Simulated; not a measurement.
**How many bands does the GW gap of ZrSe2/ZrSe2 (1T multilayer) need?**

Wanted: a G0W0 gap for ZrSe2/ZrSe2 (1T multilayer) that is converged in bands and cutoff, or an estimate of the limit.

Method: G0W0 on LDA, plane waves, PAW.

### 1. The starting structure

The cell holds 6 atoms: 2 Zr and 4 Se. Cell: a = 3.712 Å, b = 3.712 Å, c = 41.400 Å, α = 90.0°, β = 90.0°, γ = 120.0°. Regions: layer 1 (ZrSe2), 3 atoms (1 Zr and 2 Se); layer 2 (ZrSe2), 3 atoms (1 Zr and 2 Se). Vacuum lies along c.

The structure was relaxed with LDA. The runs that relaxed it are not among those shown. The default PAW set here is soft_2. Its files were made with PBE. The Coulomb interaction is cut off across the vacuum.

### 2. 242 empty bands, screening to 36 eV

G0W0 replaces the xc potential by the self-energy, built once from these orbitals. Only a window of levels is corrected, while the sums run over the empty bands that the input names.

File input.yaml:

```yaml
crystal:
  lattice:
    - [3.7124920231, 0.0, 0.0]
    - [-1.8562460115, 3.2151124033, 0.0]
    - [0.0, 0.0, 41.4]
  atoms:
    - { symbol: Zr, position: [0.0, 0.0, 0.4281324749] }
    - { symbol: Se, position: [0.3333333333, 0.6666666667, 0.4661134961] }
    - { symbol: Se, position: [0.6666666667, 0.3333333333, 0.3903370596] }
    - { symbol: Zr, position: [0.0, 0.0, 0.5718675251] }
    - { symbol: Se, position: [0.3333333333, 0.6666666667, 0.6096629404] }
    - { symbol: Se, position: [0.6666666667, 0.3333333333, 0.5338865039] }
  periodic: [true, true, false]
kpoints:
  mp_grid: { grid: [6, 6, 1] }
hamiltonian:
  xc: lda
scf:
  occupations: { method: fixed }
gw:
  n_empty_bands: 242
  ecut_chi: 36
  qp_bands: [v2, c2]
  qp_kpoints: band_edges
  screening: { model: contour_deformation }
```

On the command line:

```console
> dft run input.yaml --threads 4 --pin off --max-ram 17510MiB --backend cpu --events-out ev --progress --plain --runs-dir out
```

Numbers of over 12 decimals in the logs are rounded to 6 here.

The log of the run:

```text
Engine: dft, aarch64-unknown-linux-gnu
Pseudopotentials: kind: paw
Pseudopotential: Zr, paw, valence charge 12, recommended cutoff 420 eV (normal), Zr.paw
Pseudopotential: Se, paw, valence charge 16, recommended cutoff 420 eV (normal), Se.paw
Functional definition: SPW92
  exchange = slater_x
  correlation = pw_c
Crystal: 6 atoms, lattice volume = 494.154 Å³
Basis set: ecut = 420 eV, 9715 PW (Γ)
Bands: 53, of which v1, the nominal top of the filled ones, is band 44 counted from 1 (43 counted from 0)
Symmetry: 12 space group operations
Space group: P-3m1 (ITA 164), of the structure as read, at distance tolerance 7.9e-5 Å
k-points: 7 of 36
Non-local potential: Zr, projectors of the file, l = 0: 3, l = 1: 2, l = 2: 2, l = 3: 2
Non-local potential: Se, projectors of the file, l = 0: 2, l = 1: 2, l = 2: 3, l = 3: 1
PAW form: soft (Blöchl's): semilocal exchange-correlation on the pseudo side does not see the compensation charge
PAW frozen core: Zr, regenerated for the run's functional, and the local potential with it (the file was generated under x = pbe(κ = 0.804, μ = 0.219515), c = pbe(β = 0.066725))
PAW frozen core: Se, regenerated for the run's functional, and the local potential with it (the file was generated under x = pbe(κ = 0.804, μ = 0.219515), c = pbe(β = 0.066725))
PAW one-centre angular grid: Zr, 590 points (default); XC on 64 Gauss nodes
PAW one-centre angular grid: Se, 590 points (default); XC on 64 Gauss nodes
Initial density: superposition of atomic densities (neutral atoms: chi_scale 0, normalization atom), corrected by the library's trained network
Initial wavefunctions: pseudopotential atomic-orbital guess
Functional: x = slater, c = lda
SCF iter   1: F=—  HF=-29695.842466 eV  |F-HF|=—  |Δ(HF+E_count)|=         —  Δρ=2.56e-3  dr2=3.02e-2  ethr=1.77e-3  ⟨swp⟩=5.9  Hψ=1362  notcnv=0  defer=46
preconditioner: auto → Resta (q_TF=auto, 2.046 Å⁻¹)  ε∞=2.5  [insulator: Δε(μ)=0.182 eV  Ē_g=7.846 eV  n_scr=80 (ndim 8)  ℏωp=9.4 eV  f_vac=0.699  ε∞_Penn≈2.5  vacuum switching on, ρ_ref=4.5e-3 e/Å³]
SCF iter   2: F=—  HF=-29695.839322 eV  |F-HF|=—  |Δ(HF+E_count)|=   3.14e-3  Δρ=1.47e-3  dr2=3.43e-2  ethr=3.44e-5  ⟨swp⟩=3.9  Hψ=881  notcnv=0  defer=49
SCF iter   3: F=—  HF=-29695.837106 eV  |F-HF|=—  |Δ(HF+E_count)|=   2.22e-3  Δρ=9.57e-4  dr2=1.08e-2  ethr=3.44e-5  ⟨swp⟩=3.0  Hψ=502  notcnv=0  defer=49
SCF iter   4: F=—  HF=-29695.836436 eV  |F-HF|=—  |Δ(HF+E_count)|=   6.70e-4  Δρ=4.21e-4  dr2=1.40e-3  ethr=1.23e-5  ⟨swp⟩=2.7  Hψ=480  notcnv=0  defer=49
SCF iter   5: F=—  HF=-29695.836374 eV  |F-HF|=—  |Δ(HF+E_count)|=   6.13e-5  Δρ=1.38e-4  dr2=2.91e-4  ethr=1.59e-6  ⟨swp⟩=2.1  Hψ=479  notcnv=0  defer=47
SCF iter   6: F=—  HF=-29695.836357 eV  |F-HF|=—  |Δ(HF+E_count)|=   1.77e-5  Δρ=2.92e-5  dr2=2.99e-5  ethr=3.31e-7  ⟨swp⟩=3.0  Hψ=540  notcnv=0  defer=47
SCF iter   7: F=—  HF=-29695.836354 eV  |F-HF|=—  |Δ(HF+E_count)|=   2.73e-6  Δρ=8.42e-6  dr2=5.11e-7  ethr=3.40e-8  ⟨swp⟩=3.0  Hψ=548  notcnv=0  defer=47
SCF iter   8: F=—  HF=-29695.836354 eV  |F-HF|=—  |Δ(HF+E_count)|=   3.78e-7  Δρ=2.50e-6  dr2=1.58e-7  ethr=1.14e-10  ⟨swp⟩=21.0  Hψ=1915  notcnv=0
SCF iter   9: F=-29695.836354 eV  HF=-29695.836354 eV  |F-HF|=2.01e-9  |Δ(HF+E_count)|=   4.54e-8  Δρ=4.83e-7  dr2=3.06e-9  ethr=1.14e-10  ⟨swp⟩=2.3  Hψ=699  notcnv=0
SCF 1 converged in 9 iterations: F = -29695.836354 eV  dr2 = 3.06e-9
  greatest PAW one-centre occupation: 1.000 electrons in one spin orbital (limit 2), on the Se atom at site 5 (counted from 0), in its partial waves of l = 2
NSCF: frozen V_eff on 7 k-points
G₀W₀ screening: q 1/7
[... further progress lines ...]
SCF converged after 9 iterations
Free energy (F): -29695.836354 eV
Harris-Foulkes:  -29695.836354 eV  (|F-HF|=2.01e-9)
Internal energy: -29695.836354 eV  (E = F + TS)
E sigma→0 (E₀):  -29695.836354 eV
Fermi energy:    -5.637432 eV
--- Per-component energies (eV) ---
  E_band       = -3071.531184
  E_kinetic    = 1148.261198
  E_local      = -396093.366083  (includes V_loc(G=0)·N_el)
  E_nonlocal   = -2193.522446
  E_hartree    = 197077.687696
  E_xc         = -738.820121
  E_vxc        = -779.630873  (∫ρ·V_xc dr)
  E_paw        = -13003.512621  (= ΣΔE_a)
  E_vpaw       = 691.327822  (= ΣTr[D̂ρ^β])
  E_aug_tail   = -0.002372  (compensation charges beyond the density's cutoff)
  E_ewald      = 184097.828144
  E_core_change = 9.610251  (= ΣΔE_core)
  E_smearing   = -0.000000  (= −TS)
  E_closure    = 0.000000  (closes the sum)
  Σ components = -29695.836354   (vs F -29695.836354, Δ=0.00e0)
--- Band table (eV; the first three rows and the last of 7) ---
  k-point 0: bands = [... 40 lower, -5.7849, -5.7849, -5.6374, -5.6374, -4.6841, -4.6841, -4.6612, -4.6612, ... 5 higher]
  k-point 1: bands = [... 40 lower, -6.7748, -6.5322, -6.3597, -6.1210, -4.7424, -4.7242, -3.8700, -3.8407, ... 5 higher]
  k-point 2: bands = [... 40 lower, -7.3190, -6.9491, -6.7312, -6.6582, -5.2660, -5.1547, -3.2718, -3.1997, ... 5 higher]
  k-point 6: bands = [... 40 lower, -8.0486, -7.8454, -7.8454, -7.5992, -3.8721, -3.8370, -3.4484, -3.4484, ... 5 higher]
--- G₀W₀: contour deformation, 8 samples at zero and on the imaginary axis and 2 off it, 36 q-points, 242 empty bands' worth ---
  eigenvalues of the whole cell's RPA ε∞ on this k-mesh (on a slab, of 1 + 4πα/V) = 1.2508, 9.2496, 9.2496; static W/v taken at q = 0 is 0.269721
  bands read: the sum over 286 bands ends inside a degenerate multiplet in 1 slot, whose members it reads at an even weight; the widest, k=6: bands 286 to 287 (counted from 1) at 1/2 each
  gw.qp_kpoints: band_edges: 4 of 7 stored k-points solved, in 1 pass; an edge of the gap read off the rows below is read off those points alone
    valence top: of the k-points left out ik 4 came nearest to being solved in a further pass, in band 44 (counted from 1, as in the quasiparticle table): it holds the edge there only if its correction is more favourable than any solved in that band by at least 0.892 eV; those differ by 0.139 eV
    conduction bottom: of the k-points left out ik 5 came nearest to being solved in a further pass, in band 45 (counted from 1, as in the quasiparticle table): it holds the edge there only if its correction is more favourable than any solved in that band by at least 0.858 eV; those differ by 0.146 eV
  `?` marks the rows in doubt; gw_qp.tsv's column doubts and the gw_qp event give each row's grounds
    ik  band        ε_KS         Σx   Σc(E_QP)       V_xc       Z   E_QP_lin       E_QP  E_QP is
     0    43     -5.6374   -17.5723     1.7000   -16.1854  0.7170    -5.3281    -5.3244  root
     0    44     -5.6374   -17.5723     1.7000   -16.1854  0.7170    -5.3281    -5.3244  root
     0    45     -4.6841   -10.6585    -4.6323   -16.2638  0.6964    -3.6076    -3.7111  root ?
     0    46     -4.6841   -10.6585    -4.6323   -16.2638  0.6964    -3.6076    -3.7111  root ?
     1    43     -6.3597   -16.8406     1.4247   -15.7374  0.7071    -6.0425    -6.0382  root
     1    44     -6.1210   -17.0313     1.8650   -15.4119  0.7084    -5.8779    -5.8753  root
     1    45     -4.7424   -10.4129    -4.3946   -15.7186  0.6976    -3.7477    -3.8314  root
     1    46     -4.7242   -10.5384    -4.3473   -15.8021  0.6989    -3.7222    -3.8078  root
     2    43     -6.7312   -17.2930     1.9477   -15.5638  0.7026    -6.5152    -6.5127  root
     2    44     -6.6582   -17.2246     2.0884   -15.3421  0.6994    -6.4542    -6.4523  root
     2    45     -5.2660   -10.1280    -4.0121   -14.9861  0.7057    -4.3587    -4.4201  root
     2    46     -5.1547   -10.3662    -3.9804   -15.2046  0.7045    -4.2293    -4.2968  root
     3    43     -6.9232   -17.1130     2.1785   -15.0934  0.6955    -6.7659    -6.7643  root
     3    44     -6.6706   -17.6115     2.1868   -15.5992  0.7051    -6.4976    -6.4961  root
     3    45     -5.4692   -10.2985    -3.7995   -14.9249  0.7073    -4.5880    -4.6422  root
     3    46     -5.3364   -10.5807    -3.7844   -15.2087  0.7061    -4.4297    -4.4929  root
```

Elapsed: 1.8 min, on 4 threads of Arm Neoverse V1, shared host; peak memory 2.1 GiB.

This step gave:

```yaml
bands_summed: 286
plane_waves_in_the_screening_matrix: 227
q_points_in_the_mesh: 36
g0w0_gap_on_the_mesh: 0.6822 eV
k_of_the_valence_top: 0, 0, 0
k_of_the_conduction_bottom: 0, -0.5, 0
starting_gap_on_the_mesh: 0.1683 eV
z_at_the_valence_top: 0.7170
z_at_the_conduction_bottom: 0.7073
least_direct_g0w0_gap_on_the_computed_points: 1.613 eV
```

The gap on the mesh goes from 0.17 eV to 0.68 eV, a correction of +0.51 eV. Between the two edge states, bare exchange in place of the xc potential would open the gap by 6.01 eV, and correlation takes back 5.50 eV.

### 3. 588 empty bands, screening to 65 eV

Bands and screening cutoff are moved together, since each hides the error of the other.

input.yaml: that of step 2 with these lines changed.

```diff
@@ -19,5 +19,6 @@
   occupations: { method: fixed }
+  convergence: { dr2_threshold: 1.0e-10 }
 gw:
-  n_empty_bands: 242
-  ecut_chi: 36
+  n_empty_bands: 588
+  ecut_chi: 65.0
   qp_bands: [v2, c2]
```

The log of the run:

```text
[...]
Crystal: 6 atoms, lattice volume = 494.154 Å³
Basis set: ecut = 420 eV, 9715 PW (Γ)
Bands: 53, of which v1, the nominal top of the filled ones, is band 44 counted from 1 (43 counted from 0)
[... 1 set-up line as in the run before ...]
[...]
k-points: 7 of 36
[...]
SCF iter   1: F=—  HF=-29695.842466 eV  |F-HF|=—  |Δ(HF+E_count)|=         —  Δρ=2.56e-3  dr2=3.02e-2  ethr=1.77e-3  ⟨swp⟩=5.9  Hψ=1362  notcnv=0  defer=46
[...]
SCF iter  11: F=-29695.836354 eV  HF=-29695.836354 eV  |F-HF|=7.13e-10  |Δ(HF+E_count)|=  3.27e-11  Δρ=5.62e-8  dr2=3.26e-11  ethr=1.00e-12  ⟨swp⟩=20.7  Hψ=1883  notcnv=0
SCF 1 converged in 11 iterations: F = -29695.836354 eV  dr2 = 3.26e-11
[...]
NSCF: frozen V_eff on 7 k-points
G₀W₀ screening: q 1/7
[... further progress lines ...]
SCF converged after 11 iterations
Free energy (F): -29695.836354 eV
[...]
Internal energy: -29695.836354 eV  (E = F + TS)
E sigma→0 (E₀):  -29695.836354 eV
Fermi energy:    -5.637556 eV
[...]
--- Band table (eV; the first three rows and the last of 7) ---
  k-point 0: bands = [... 40 lower, -5.7850, -5.7850, -5.6376, -5.6376, -4.6842, -4.6842, -4.6614, -4.6614, ... 5 higher]
  k-point 1: bands = [... 40 lower, -6.7749, -6.5323, -6.3598, -6.1211, -4.7426, -4.7244, -3.8701, -3.8408, ... 5 higher]
  k-point 2: bands = [... 40 lower, -7.3191, -6.9492, -6.7314, -6.6583, -5.2662, -5.1549, -3.2720, -3.1998, ... 5 higher]
  k-point 6: bands = [... 40 lower, -8.0487, -7.8456, -7.8456, -7.5993, -3.8723, -3.8371, -3.4486, -3.4486, ... 5 higher]
[...]
0    43     -5.6376   -17.5723     1.3919   -16.1854  0.7094    -5.6326    -5.6326  root
     0    44     -5.6376   -17.5723     1.3919   -16.1854  0.7094    -5.6326    -5.6326  root
     0    45     -4.6842   -10.6585    -4.8590   -16.2638  0.6902    -3.8917    -3.9379  root
     0    46     -4.6842   -10.6585    -4.8590   -16.2638  0.6902    -3.8917    -3.9379  root
     1    43     -6.3598   -16.8406     1.1407   -15.7374  0.7003    -6.3224    -6.3223  root
     1    44     -6.1211   -17.0313     1.5909   -15.4120  0.7010    -6.1496    -6.1495  root
     1    45     -4.7426   -10.4129    -4.6195   -15.7186  0.6918    -4.0192    -4.0563  root
     1    46     -4.7244   -10.5384    -4.5726   -15.8021  0.6930    -3.9954    -4.0333  root
[...]
3    43     -6.9233   -17.1130     1.9249   -15.0934  0.6883    -7.0187    -7.0180  root
     3    44     -6.6708   -17.6115     1.9102   -15.5992  0.6982    -6.7733    -6.7728  root
     3    45     -5.4693   -10.2985    -4.0165   -14.9249  0.7016    -4.8351    -4.8593  root
     3    46     -5.3366   -10.5807    -4.0022   -15.2087  0.7002    -4.6835    -4.7108  root
```

It took 7.9 min on 4 threads; peak memory 4.8 GiB; 31 min of CPU time.

This step gave:

| Property | Result |
| --- | --- |
| bands summed | 632 |
| plane waves in the screening matrix | 625 |
| q-points in the mesh | 36 |
| G0W0 gap on the mesh | 0.7732 eV |
| k of the valence top | 0, 0, 0 |
| k of the conduction bottom | 0, -0.5, 0 |
| starting gap on the mesh | 0.1683 eV |
| Z at the valence top | 0.7094 |
| Z at the conduction bottom | 0.7016 |
| least direct G0W0 gap on the computed points | 1.695 eV |

Against the run with 6×6×1 mesh, 242 empty bands, screening to 36 eV, the gap moves by +0.09 eV.

### 4. The runs together

Times are wall times on 4 threads of Arm Neoverse V1, shared host, good to a factor of about two.

```tsv
mesh	files	frequency	bands summed	cutoff (eV)	start (eV)	G0W0 (eV)	time	host memory (GiB)
6×6×1	default PAW	contour deformation	286	36	0.168	0.682	1.8 min	2.1
6×6×1	default PAW	contour deformation	632	65	0.168	0.773	7.9 min	4.8
```

The parts of the quasiparticle energy at the two band edges (eV; QP = start + Σx + Σc − Vxc):

```tsv
run	edge	start	Σx	Σc	Vxc	Z	QP
286 bands	valence top	-5.64	-17.57	1.70	-16.19	0.72	-5.32
286 bands	conduction bottom	-5.47	-10.30	-3.80	-14.92	0.71	-4.64
632 bands	valence top	-5.64	-17.57	1.39	-16.19	0.71	-5.63
632 bands	conduction bottom	-5.47	-10.30	-4.02	-14.92	0.70	-4.86
```

### 5. Summary of results

| Quantity | Value |
| --- | --- |
| 286 bands, 36 eV | 0.682 eV |
| 632 bands, 65 eV | 0.773 eV |
| estimated limit in bands and cutoff | 0.85 eV |
| mesh and start | 6×6×1, LDA |

What this shows: A line in one over the bands through the two rungs gives 0.85 eV, +0.08 eV from the top rung; with two points alone it is an unchecked estimate. The rungs stand 0.17 eV (286 bands) and 0.08 eV (632 bands) from it. From 286 to 632 bands the gap moves by +0.09 eV while the time grows 4.4-fold. Σc changes by −0.31 eV at the valence top and −0.22 eV at the conduction bottom, so the levels themselves move more than the gap between them. The mesh in the plane is coarse for a sheet; gap and any exciton binding can still move on denser ones. The many-body steps are scalar-relativistic: spin-orbit coupling is not in them.

[Paths, hosts, dates, memory and timing lines, banners, echoed tables and standing remarks are left out of the program output.]

[Logs are printed without paths, hosts, clocks, repeated set-up lines and the standing remarks that a program may print on its own settings, such as how far it seeks lower states.]

[Runs of the session that timed out or met a known fault of the program may be left out.]

[Cells called generated may have been cut or substituted from an entry of the Crystallography Open Database or the Materials Project.]

[Hosts, paths, dates, database ids (printed as entryN), source tags and the programs' standing remarks are cut or masked in the printed files.]
